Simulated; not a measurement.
## Mo wire along [110], 33 atoms a period: bands along the axis

Wanted: the relaxed geometry and the bands of the Mo wire along [110], 33 atoms a period.

Main program and level: unnamed code; DFT PBE, plane waves, PAW; relaxation of a wire's period; PAW set soft_1, in the first sound run; inputs show where later runs differ.

### Step 1. The structure

The cell holds 33 atoms: 33 Mo. Its edges and angles: a = 19.440 Å, b = 15.738 Å, c = 4.469 Å, α = 90.0°, β = 90.0°, γ = 90.0°. Vacuum lies along a and b. The structure's axis is c.

### Step 2. The relaxed wire

Band widths follow the bond lengths, so the wire is relaxed first. The atoms and the third cell vector are free; the box across stays fixed as vacuum. A Fermi-Dirac smearing is set since the result may be a metal. The pressure printed is a third of the stress's trace over the whole box, vacuum included; only the stress along the axis is relaxed.

Input file input.yaml:

```yaml
crystal:
  lattice:
    - [19.44, 0.0, 0.0]
    - [0.0, 15.738, 0.0]
    - [0.0, 0.0, 4.4689148571]
  atoms:
    - { symbol: Mo, position: [0.174897119, 0.49999459, 0.0] }
    - { symbol: Mo, position: [0.25617284, 0.641973077, 0.0] }
    - { symbol: Mo, position: [0.33744856, 0.49999459, 0.0] }
    - { symbol: Mo, position: [0.33744856, 0.783951564, 0.0] }
    - { symbol: Mo, position: [0.41872428, 0.641973077, 0.0] }
    - { symbol: Mo, position: [0.5, 0.49999459, 0.0] }
    - { symbol: Mo, position: [0.5, 0.783951564, 0.0] }
    - { symbol: Mo, position: [0.58127572, 0.641973077, 0.0] }
    - { symbol: Mo, position: [0.66255144, 0.49999459, 0.0] }
    - { symbol: Mo, position: [0.66255144, 0.783951564, 0.0] }
    - { symbol: Mo, position: [0.74382716, 0.641973077, 0.0] }
    - { symbol: Mo, position: [0.825102881, 0.49999459, 0.0] }
    - { symbol: Mo, position: [0.25617284, 0.49999459, 0.5] }
    - { symbol: Mo, position: [0.33744856, 0.358016103, 0.5] }
    - { symbol: Mo, position: [0.33744856, 0.641973077, 0.5] }
    - { symbol: Mo, position: [0.41872428, 0.216037616, 0.5] }
    - { symbol: Mo, position: [0.41872428, 0.49999459, 0.5] }
    - { symbol: Mo, position: [0.41872428, 0.783951564, 0.5] }
    - { symbol: Mo, position: [0.5, 0.358016103, 0.5] }
    - { symbol: Mo, position: [0.5, 0.641973077, 0.5] }
    - { symbol: Mo, position: [0.58127572, 0.216037616, 0.5] }
    - { symbol: Mo, position: [0.58127572, 0.49999459, 0.5] }
    - { symbol: Mo, position: [0.58127572, 0.783951564, 0.5] }
    - { symbol: Mo, position: [0.66255144, 0.358016103, 0.5] }
    - { symbol: Mo, position: [0.66255144, 0.641973077, 0.5] }
    - { symbol: Mo, position: [0.74382716, 0.49999459, 0.5] }
    - { symbol: Mo, position: [0.25617284, 0.358016103, 0.0] }
    - { symbol: Mo, position: [0.33744856, 0.216037616, 0.0] }
    - { symbol: Mo, position: [0.41872428, 0.358016103, 0.0] }
    - { symbol: Mo, position: [0.5, 0.216037616, 0.0] }
    - { symbol: Mo, position: [0.58127572, 0.358016103, 0.0] }
    - { symbol: Mo, position: [0.66255144, 0.216037616, 0.0] }
    - { symbol: Mo, position: [0.74382716, 0.358016103, 0.0] }
kpoints:
  mp_grid: { grid: [1, 1, 18] }
scf:
  occupations: { method: fermi_dirac, width: 0.05 }
hamiltonian:
  xc: pbe
  pseudopotentials: { kind: paw, paw: { folder: soft_1 } }
relax:
  cell: { fix: [a, b, alpha, beta, gamma] }
  max_steps: 45
  f_tol: 0.03
```

Run with:

```bash
$ dft run input.yaml --threads 4 --pin off --max-ram 16384MiB --backend cpu --events-out ev --progress --plain --runs-dir out
```

Numbers of over 12 decimals in the logs are rounded to 6 here.

The program printed:

```text
Engine: dft, aarch64-unknown-linux-gnu
Pseudopotentials: kind: paw
Pseudopotential: Mo, paw, valence charge 14, recommended cutoff 420 eV (normal), soft_1/Mo.paw
Functional definition: PBE
  parameter kappa = 0.804
  parameter beta = 0.066725
  exchange = pbe_x(kappa = kappa, mu = beta*pi^2/3)
  correlation = pbe_c(beta = beta)
Crystal: 33 atoms, lattice volume = 1367.250 Å³
Basis set: ecut = 420 eV, 26887 PW (Γ), exchange–correlation on 270×216×60 points (8 copies of the dense FFT grid, shifted against one another)
Bands: 278, of which v1, the nominal top of the filled ones, is band 231 counted from 1 (230 counted from 0)
Symmetry: 8 space group operations
Space group: Pmmm (ITA 47), of the structure as read, at distance tolerance 1.1e-4 Å
k-points: 10 of 18
Non-local potential: Mo, projectors of the file, l = 0: 3, l = 1: 2, l = 2: 2, l = 3: 1
PAW form: soft (Blöchl's): semilocal exchange-correlation on the pseudo side does not see the compensation charge
PAW one-centre angular grid: Mo, 590 points (default); XC on 64 Gauss nodes
Initial density: superposition of atomic densities (neutral atoms: chi_scale 0, normalization atom)
Initial wavefunctions: pseudopotential atomic-orbital guess
Functional: x = pbe(κ = 0.804, μ = 0.219515), c = pbe(β = 0.066725)
SCF iter   1: F=—  HF=-163546.594232 eV  |F-HF|=—  |Δ(HF+E_count)|=         —  Δρ=6.82e-2  dr2=3.29e2  ethr=3.10e-3  ⟨swp⟩=10.7  Hψ=12659  notcnv=0
preconditioner: auto → LDOS  [metal: Δε(μ)=0.032 eV  Ē_g=4.032 eV  σ=0.050 eV  W_gap=0.16  n_scr=282 (ndim 8)  ℏωp=14.1 eV  f_vac=0.480  D(μ)=33.03/eV (n_scr^D=224)  β→1.0]
SCF iter   2: F=—  HF=-163545.699755 eV  |F-HF|=—  |Δ(HF+E_count)|=   8.94e-1  Δρ=7.68e-2  dr2=5.38e2  ethr=3.10e-3  ⟨swp⟩=6.5  Hψ=8411  notcnv=0  defer=33
SCF iter   3: F=—  HF=-163514.137978 eV  |F-HF|=—  |Δ(HF+E_count)|=    3.16e1  Δρ=1.40e-2  dr2=9.18e0  ethr=3.10e-3  ⟨swp⟩=6.2  Hψ=8039  notcnv=0  defer=33
SCF iter   4: F=—  HF=-163513.400935 eV  |F-HF|=—  |Δ(HF+E_count)|=   7.37e-1  Δρ=4.37e-3  dr2=8.29e-1  ethr=1.99e-3  ⟨swp⟩=5.7  Hψ=3902  notcnv=0  defer=6
SCF iter   5: F=—  HF=-163513.351697 eV  |F-HF|=—  |Δ(HF+E_count)|=   4.92e-2  Δρ=1.67e-3  dr2=1.07e-1  ethr=1.79e-4  ⟨swp⟩=4.4  Hψ=4683  notcnv=0  defer=8
SCF iter   6: F=—  HF=-163513.351380 eV  |F-HF|=—  |Δ(HF+E_count)|=   3.18e-4  Δρ=9.52e-4  dr2=3.07e-2  ethr=2.31e-5  ⟨swp⟩=2.0  Hψ=4208  notcnv=0  defer=6
SCF iter   7: F=—  HF=-163513.349636 eV  |F-HF|=—  |Δ(HF+E_count)|=   1.74e-3  Δρ=3.34e-4  dr2=5.01e-3  ethr=6.65e-6  ⟨swp⟩=2.0  Hψ=3909  notcnv=0  defer=6
SCF iter   8: F=—  HF=-163513.349373 eV  |F-HF|=—  |Δ(HF+E_count)|=   2.64e-4  Δρ=1.42e-4  dr2=1.10e-3  ethr=1.09e-6  ⟨swp⟩=2.8  Hψ=3853  notcnv=0  defer=6
SCF iter   9: F=—  HF=-163513.349354 eV  |F-HF|=—  |Δ(HF+E_count)|=   1.87e-5  Δρ=5.66e-5  dr2=1.43e-4  ethr=2.39e-7  ⟨swp⟩=2.1  Hψ=3847  notcnv=0  defer=6
SCF iter  10: F=—  HF=-163513.349345 eV  |F-HF|=—  |Δ(HF+E_count)|=   9.36e-6  Δρ=2.34e-5  dr2=2.35e-5  ethr=3.10e-8  ⟨swp⟩=2.3  Hψ=3901  notcnv=0  defer=6
SCF iter  11: F=—  HF=-163513.350432 eV  |F-HF|=—  |Δ(HF+E_count)|=   1.09e-3  Δρ=9.27e-6  dr2=2.60e-6  ethr=5.08e-9  ⟨swp⟩=2.5  Hψ=4005  notcnv=0  defer=6
SCF iter  12: F=—  HF=-163513.350433 eV  |F-HF|=—  |Δ(HF+E_count)|=   1.02e-6  Δρ=4.93e-6  dr2=1.03e-6  ethr=5.62e-10  ⟨swp⟩=3.0  Hψ=4597  notcnv=0  defer=6
SCF iter  13: F=-163513.350433 eV  HF=-163513.350433 eV  |F-HF|=3.55e-8  |Δ(HF+E_count)|=   8.77e-8  Δρ=1.52e-6  dr2=8.24e-8  ethr=2.16e-11  ⟨swp⟩=3.9  Hψ=10355  notcnv=0
SCF 1 converged in 13 iterations: F = -163513.350433 eV  dr2 = 8.24e-8
  greatest PAW one-centre occupation: 0.999 electrons in one spin orbital (limit 2), on the Mo atom at site 8 (counted from 0), in its partial waves of l = 0
relax step   1: F+E_penalty+E_count = -163513.35043285 eV  Δ(F+E_penalty+E_count) = +0.000e0 eV  max|allowed force component| = 2.896e0 eV/Å  Δτ_max = 0.0000 Å  P = -6.026 GPa  Ω = 1367.250 Å³  fix = [a, b, alpha, beta, gamma]  reactions: a -5.430, b -5.796 GPa  (13 SCF iters, dr2 threshold 1.00e-7 eV, accepted)
Crystal: 33 atoms, lattice volume = 1325.726 Å³
Basis set: ecut = 420 eV, 25923 PW (Γ), exchange–correlation on 270×216×60 points (8 copies of the dense FFT grid, shifted against one another)
Initial density: handed on by an earlier stage of this run
Initial wavefunctions: those handed on with the density
iter 1 solved again at ethr=1.64e-3 eV; its pass at ethr=3.10e-3 eV (dr2=7.57e0 eV) is discarded
SCF iter   1: F=—  HF=-163517.554109 eV  |F-HF|=—  |Δ(HF+E_count)|=         —  Δρ=1.48e-2  dr2=7.66e0  ethr=1.64e-3  ⟨swp⟩=1.2  Hψ=17902  notcnv=0
preconditioner: auto → LDOS  [metal: Δε(μ)=0.011 eV  Ē_g=3.709 eV  σ=0.050 eV  W_gap=0.06  n_scr=286 (ndim 8)  ℏωp=14.4 eV  f_vac=0.504  D(μ)=41.41/eV (n_scr^D=306)  β→1.0]
SCF iter   2: F=—  HF=-163517.237009 eV  |F-HF|=—  |Δ(HF+E_count)|=   3.17e-1  Δρ=6.78e-3  dr2=1.86e0  ethr=1.64e-3  ⟨swp⟩=3.6  Hψ=4404  notcnv=0
SCF iter   3: F=—  HF=-163517.080670 eV  |F-HF|=—  |Δ(HF+E_count)|=   1.56e-1  Δρ=2.59e-3  dr2=3.40e-1  ethr=4.02e-4  ⟨swp⟩=3.0  Hψ=4909  notcnv=0  defer=30
SCF iter   4: F=—  HF=-163517.047435 eV  |F-HF|=—  |Δ(HF+E_count)|=   3.32e-2  Δρ=7.13e-4  dr2=2.35e-2  ethr=7.37e-5  ⟨swp⟩=2.1  Hψ=4178  notcnv=0  defer=30
SCF iter   5: F=—  HF=-163517.046277 eV  |F-HF|=—  |Δ(HF+E_count)|=   1.16e-3  Δρ=2.78e-4  dr2=3.81e-3  ethr=5.09e-6  ⟨swp⟩=3.3  Hψ=5140  notcnv=0  defer=30
SCF iter   6: F=—  HF=-163517.046331 eV  |F-HF|=—  |Δ(HF+E_count)|=   5.39e-5  Δρ=9.60e-5  dr2=3.84e-4  ethr=8.24e-7  ⟨swp⟩=2.0  Hψ=3724  notcnv=0  defer=30
SCF iter   7: F=—  HF=-163517.047524 eV  |F-HF|=—  |Δ(HF+E_count)|=   1.19e-3  Δρ=3.80e-5  dr2=3.66e-5  ethr=8.30e-8  ⟨swp⟩=2.0  Hψ=3905  notcnv=0  defer=30
SCF iter   8: F=—  HF=-163517.047534 eV  |F-HF|=—  |Δ(HF+E_count)|=   9.68e-6  Δρ=1.47e-5  dr2=7.66e-6  ethr=7.92e-9  ⟨swp⟩=2.3  Hψ=3867  notcnv=0  defer=30
SCF iter   9: F=-163517.047535 eV  HF=-163517.047535 eV  |F-HF|=4.29e-7  |Δ(HF+E_count)|=   1.29e-6  Δρ=5.10e-6  dr2=1.11e-6  ethr=7.14e-10  ⟨swp⟩=4.8  Hψ=8410  notcnv=0
SCF 2 converged in 9 iterations: F = -163517.047535 eV  dr2 = 1.11e-6
relax step   2: F+E_penalty+E_count = -163517.04753450 eV  Δ(F+E_penalty+E_count) = -3.697e0 eV  max|allowed force component| = 5.890e-1 eV/Å  Δτ_max = 0.1950 Å  P = -0.512 GPa  Ω = 1325.726 Å³  energy of the carried Pulay correction = +3.746e-3 eV  fix = [a, b, alpha, beta, gamma]  reactions: a -0.482, b -0.878 GPa  (9 SCF iters, dr2 threshold 3.30e-6 eV, accepted)
Crystal: 33 atoms, lattice volume = 1324.783 Å³
[...]
Initial wavefunctions: pseudopotential atomic-orbital guess (no wavefunctions were taken with the density)
iter 1 solved again at ethr=7.70e-7 eV; its pass at ethr=3.10e-3 eV (dr2=3.56e-3 eV) is discarded
SCF iter   1: F=—  HF=-163517.218117 eV  |F-HF|=—  |Δ(HF+E_count)|=         —  Δρ=4.60e-5  dr2=4.47e-6  ethr=7.70e-7  ⟨swp⟩=4.8  Hψ=20560  notcnv=0
eigensolver tolerance schedule: the retry pair's looser diagonalisation over-reported the residual by 794.06 of it (diagonalisation noise at 0.25 of the residual, at the tolerance the schedule requests for it); recorded, not acted on — ethr = c·dr2/N_el stays at c = 1.0e-1
preconditioner: auto → LDOS  [metal: Δε(μ)=0.014 eV  Ē_g=3.705 eV  σ=0.050 eV  W_gap=0.07  n_scr=286 (ndim 8)  ℏωp=14.3 eV  f_vac=0.505  D(μ)=41.25/eV (n_scr^D=306)  β→1.0]
SCF iter   2: F=—  HF=-163517.219094 eV  |F-HF|=—  |Δ(HF+E_count)|=   9.77e-4  Δρ=7.61e-6  dr2=4.93e-7  ethr=9.68e-10  ⟨swp⟩=4.0  Hψ=6968  notcnv=0
SCF iter   3: F=—  HF=-163517.219094 eV  |F-HF|=—  |Δ(HF+E_count)|=   1.11e-7  Δρ=2.69e-6  dr2=1.76e-7  ethr=1.07e-10  ⟨swp⟩=2.4  Hψ=5309  notcnv=0
SCF iter   4: F=—  HF=-163517.219094 eV  |F-HF|=—  |Δ(HF+E_count)|=   3.54e-8  Δρ=6.51e-7  dr2=8.37e-9  ethr=3.81e-11  ⟨swp⟩=3.1  Hψ=5089  notcnv=0
SCF iter   5: F=—  HF=-163517.219094 eV  |F-HF|=—  |Δ(HF+E_count)|=  8.73e-10  Δρ=1.87e-7  dr2=1.19e-9  ethr=1.81e-12  ⟨swp⟩=3.1  Hψ=5786  notcnv=0
SCF iter   6: F=-163517.219094 eV  HF=-163517.219094 eV  |F-HF|=4.66e-10  |Δ(HF+E_count)|=  2.33e-10  Δρ=9.50e-8  dr2=3.02e-10  ethr=1.00e-12  ⟨swp⟩=5.0  Hψ=9441  notcnv=0
SCF 8 converged in 6 iterations: F = -163517.219094 eV  dr2 = 3.02e-10
relax step   8: F+E_penalty+E_count = -163517.21909406 eV  Δ(F+E_penalty+E_count) = +4.049e-3 eV  max|allowed force component| = 2.186e-2 eV/Å  Δτ_max = 0.0000 Å  P = +0.002 GPa  Ω = 1327.047 Å³  fix = [a, b, alpha, beta, gamma]  reactions: a +0.002, b -0.036 GPa  stress off target by 4.05e-2 GPa on what of the cell is left free  SCF on the basis re-selected at this cell (its energy is not comparable with the rows above)  (6 SCF iters)
basis re-selected at this cell: Δ(F+E_penalty+E_count) = +4.049e-3 eV, ΔP = +0.003 GPa vs the last step (what re-selecting the basis moved, of the pressure what is left beyond the Pulay correction that the steps carried, after the strain that the cell walked since its last selection, with what the two solves' SCF thresholds leave and, on support functions, any second-order correction that the steps lacked; it is no m [...]
SCF converged after 6 iterations
Free energy (F): -163517.219094 eV
Harris-Foulkes:  -163517.219094 eV  (|F-HF|=4.66e-10)
Internal energy: -163516.888470 eV  (E = F + TS)
E sigma→0 (E₀):  -163517.053782 eV
Entropy (-TS):   -0.330624 eV (-10.019 meV/atom)
Fermi energy:    5.987112 eV
--- Per-component energies (eV) ---
  E_band       = -8734.742986
  E_kinetic    = 13932.837834
  E_local      = -313882.222510  (includes V_loc(G=0)·N_el)
  E_nonlocal   = 4937.136669
  E_hartree    = 149393.945881
  E_xc         = -5789.085494
  E_vxc        = -7213.806393  (∫ρ·V_xc dr)
  E_paw        = -106005.956003  (= ΣΔE_a)
  E_vpaw       = -5296.586693  (= ΣTr[D̂ρ^β])
  E_aug_tail   = 0.001638  (compensation charges beyond the density's cutoff)
  E_ewald      = 93896.453515
  E_smearing   = -0.330624  (= −TS)
  E_closure    = -0.000000  (closes the sum)
  Σ components = -163517.219094   (vs F -163517.219094, Δ=0.00e0)
--- Forces (eV/Å), atoms counted from 1 ---
  atom   1  Mo    -0.00350711    -0.00000000     0.00000000
  atom   2  Mo    -0.01695824    -0.01355002     0.00000000
  atom   3  Mo     0.00187850    -0.00000000    -0.00000000
  atom   4  Mo     0.02089353     0.01285626    -0.00000000
  atom   5  Mo    -0.00877639    -0.00911233     0.00000000
  atom   6  Mo     0.00000000     0.00000000     0.00000000
  atom   7  Mo    -0.00000000     0.00268548     0.00000000
  atom   8  Mo     0.00877639    -0.00911233    -0.00000000
  atom   9  Mo    -0.00187850    -0.00000000     0.00000000
  atom  10  Mo    -0.02089353     0.01285626     0.00000000
  atom  11  Mo     0.01695824    -0.01355002    -0.00000000
  atom  12  Mo     0.00350711     0.00000000    -0.00000000
  atom  13  Mo     0.01559416    -0.00000000    -0.00000000
  atom  14  Mo     0.00068096    -0.01029852    -0.00000000
  atom  15  Mo     0.00068096     0.01029852    -0.00000000
  atom  16  Mo    -0.00711131     0.00745535     0.00000000
  atom  17  Mo     0.00950974    -0.00000000    -0.00000000
  atom  18  Mo    -0.00711131    -0.00745535     0.00000000
  atom  19  Mo     0.00000000     0.02185529    -0.00000000
  atom  20  Mo    -0.00000000    -0.02185529     0.00000000
  atom  21  Mo     0.00711131     0.00745535    -0.00000000
  atom  22  Mo    -0.00950974     0.00000000     0.00000000
  atom  23  Mo     0.00711131    -0.00745535    -0.00000000
  atom  24  Mo    -0.00068096    -0.01029852     0.00000000
  atom  25  Mo    -0.00068096     0.01029852     0.00000000
  atom  26  Mo    -0.01559416     0.00000000     0.00000000
  atom  27  Mo    -0.01695824     0.01355002     0.00000000
  atom  28  Mo     0.02089353    -0.01285626    -0.00000000
  atom  29  Mo    -0.00877639     0.00911233     0.00000000
  atom  30  Mo     0.00000000    -0.00268548    -0.00000000
  atom  31  Mo     0.00877639     0.00911233    -0.00000000
  atom  32  Mo    -0.02089353    -0.01285626     0.00000000
  atom  33  Mo     0.01695824     0.01355002    -0.00000000
  max |Σ_I F_I| component: 1.39e-17 eV/Å
--- Stress (GPa, compression-positive) ---
        0.001614       0.000000      -0.000000
        0.000000      -0.035576      -0.000000
       -0.000000      -0.000000       0.040516
  P = ⅓ Tr σ = 0.0022 GPa (0.022 kbar)
--- Relaxed structure (7 steps of the walk, 6 accepted, 1 SCFs on fresh bases) ---
  F+E_penalty+E_count = -163517.21909406 eV   max|allowed force component| = 2.186e-2 eV/Å   (the final SCF, on the basis selected at the relaxed cell)
  cell:  # Å, volume = 1327.0471 Å³
    - [19.44, 0.0, 0.0]
    - [0.0, 15.738, 0.0]
    - [0.0, 0.0, 4.337511]
  atoms:
    - { symbol: Mo, position: [0.184000, 0.499995, 0.0] }
    - { symbol: Mo, position: [0.260317, 0.632056, 0.0] }
    - { symbol: Mo, position: [0.336302, 0.499995, 0.0] }
    - { symbol: Mo, position: [0.343392, 0.772487, 0.0] }
    - { symbol: Mo, position: [0.418618, 0.645258, 0.0] }
    - { symbol: Mo, position: [0.5, 0.499995, 0.0] }
    - { symbol: Mo, position: [0.5, 0.778989, 0.0] }
    - { symbol: Mo, position: [0.581382, 0.645258, 0.0] }
    - { symbol: Mo, position: [0.663698, 0.499995, 0.0] }
    - { symbol: Mo, position: [0.656608, 0.772487, 0.0] }
    - { symbol: Mo, position: [0.739683, 0.632056, 0.0] }
    - { symbol: Mo, position: [0.816000, 0.499995, 0.0] }
    - { symbol: Mo, position: [0.251927, 0.499995, 0.500000] }
    - { symbol: Mo, position: [0.335072, 0.357834, 0.500000] }
    - { symbol: Mo, position: [0.335072, 0.642156, 0.500000] }
    - { symbol: Mo, position: [0.419882, 0.218770, 0.500000] }
    - { symbol: Mo, position: [0.418526, 0.499995, 0.500000] }
    - { symbol: Mo, position: [0.419882, 0.781219, 0.500000] }
    - { symbol: Mo, position: [0.5, 0.354533, 0.500000] }
    - { symbol: Mo, position: [0.5, 0.645457, 0.500000] }
    - { symbol: Mo, position: [0.580118, 0.218770, 0.500000] }
    - { symbol: Mo, position: [0.581474, 0.499995, 0.500000] }
    - { symbol: Mo, position: [0.580118, 0.781219, 0.500000] }
    - { symbol: Mo, position: [0.664928, 0.357834, 0.500000] }
    - { symbol: Mo, position: [0.664928, 0.642156, 0.500000] }
    - { symbol: Mo, position: [0.748073, 0.499995, 0.500000] }
    - { symbol: Mo, position: [0.260317, 0.367933, 0.0] }
    - { symbol: Mo, position: [0.343392, 0.227502, 0.0] }
    - { symbol: Mo, position: [0.418618, 0.354731, 0.0] }
    - { symbol: Mo, position: [0.5, 0.221000, 0.0] }
    - { symbol: Mo, position: [0.581382, 0.354731, 0.0] }
    - { symbol: Mo, position: [0.656608, 0.227502, 0.0] }
    - { symbol: Mo, position: [0.739683, 0.367933, 0.0] }
```

Wall time 21 min (4 threads of Arm Neoverse N1, shared host); peak memory 7.5 GiB; 82 min of CPU time.

Step by step:

| step | energy less that of the first step (eV) | largest force component (eV/Å) | pressure (GPa) | volume (Å³) |
| --- | --- | --- | --- | --- |
| 1 | 0.0000 | 2.8958 | -6.03 | 1367.25 |
| 2 | -3.6971 | 0.5890 | -0.51 | 1325.73 |
| 3 | -3.7621 | 0.5114 | 0.75 | 1324.78 |
| 4 | -3.4972 | 0.9679 | 0.19 | 1320.08 |
| 5 | -3.8615 | 0.0975 | 0.02 | 1325.04 |
| 6 | -3.8700 | 0.0744 | -0.02 | 1327.14 |
| 7 | -3.8727 | 0.0219 | 0.00 | 1327.05 |
| 8* | -3.8687 | 0.0219 | 0.00 | 1327.05 |

Relaxation steps marked * repeat the geometry before them on a plane-wave basis chosen anew for their cell, so energy and pressure can jump there. Relaxation step 4 was tried and not accepted.

The run keeps the 8 symmetry operations that it works with, so distortions that break them were not tested.

| cell as run | before | after | change |
| --- | --- | --- | --- |
| c (Å) | 4.469 | 4.338 | -2.9 % |

The atoms that moved most (Å, along periodic axes as changes of fractional coordinates times the final cell, across vacuum about the mean position):

| atom | dx | dy | dz | length |
| --- | --- | --- | --- | --- |
| Mo28 | 0.116 | 0.180 | 0.000 | 0.214 |
| Mo32 | -0.116 | 0.180 | 0.000 | 0.214 |
| Mo4 | 0.116 | -0.180 | 0.000 | 0.214 |
| Mo10 | -0.116 | -0.180 | 0.000 | 0.214 |
| Mo12 | -0.177 | 0.000 | 0.000 | 0.177 |
| Mo1 | 0.177 | 0.000 | 0.000 | 0.177 |
| Mo27 | 0.081 | 0.156 | 0.000 | 0.176 |
| Mo33 | -0.081 | 0.156 | 0.000 | 0.176 |

Numbers from this step:

* energy at zero smearing: -163517.0538 eV
* cell length along the wire: 4.338 Å

The cell's length comes to 4.338 Å with spin left out.

[end of part 1 of 2]

[Logs are printed without paths, hosts, clocks, repeated set-up lines and the standing remarks that a program may print on its own settings, such as how far it seeks lower states.]

[Hosts, paths, dates, database ids (printed as entryN), source tags and the programs' standing remarks are cut or masked in the printed files.]
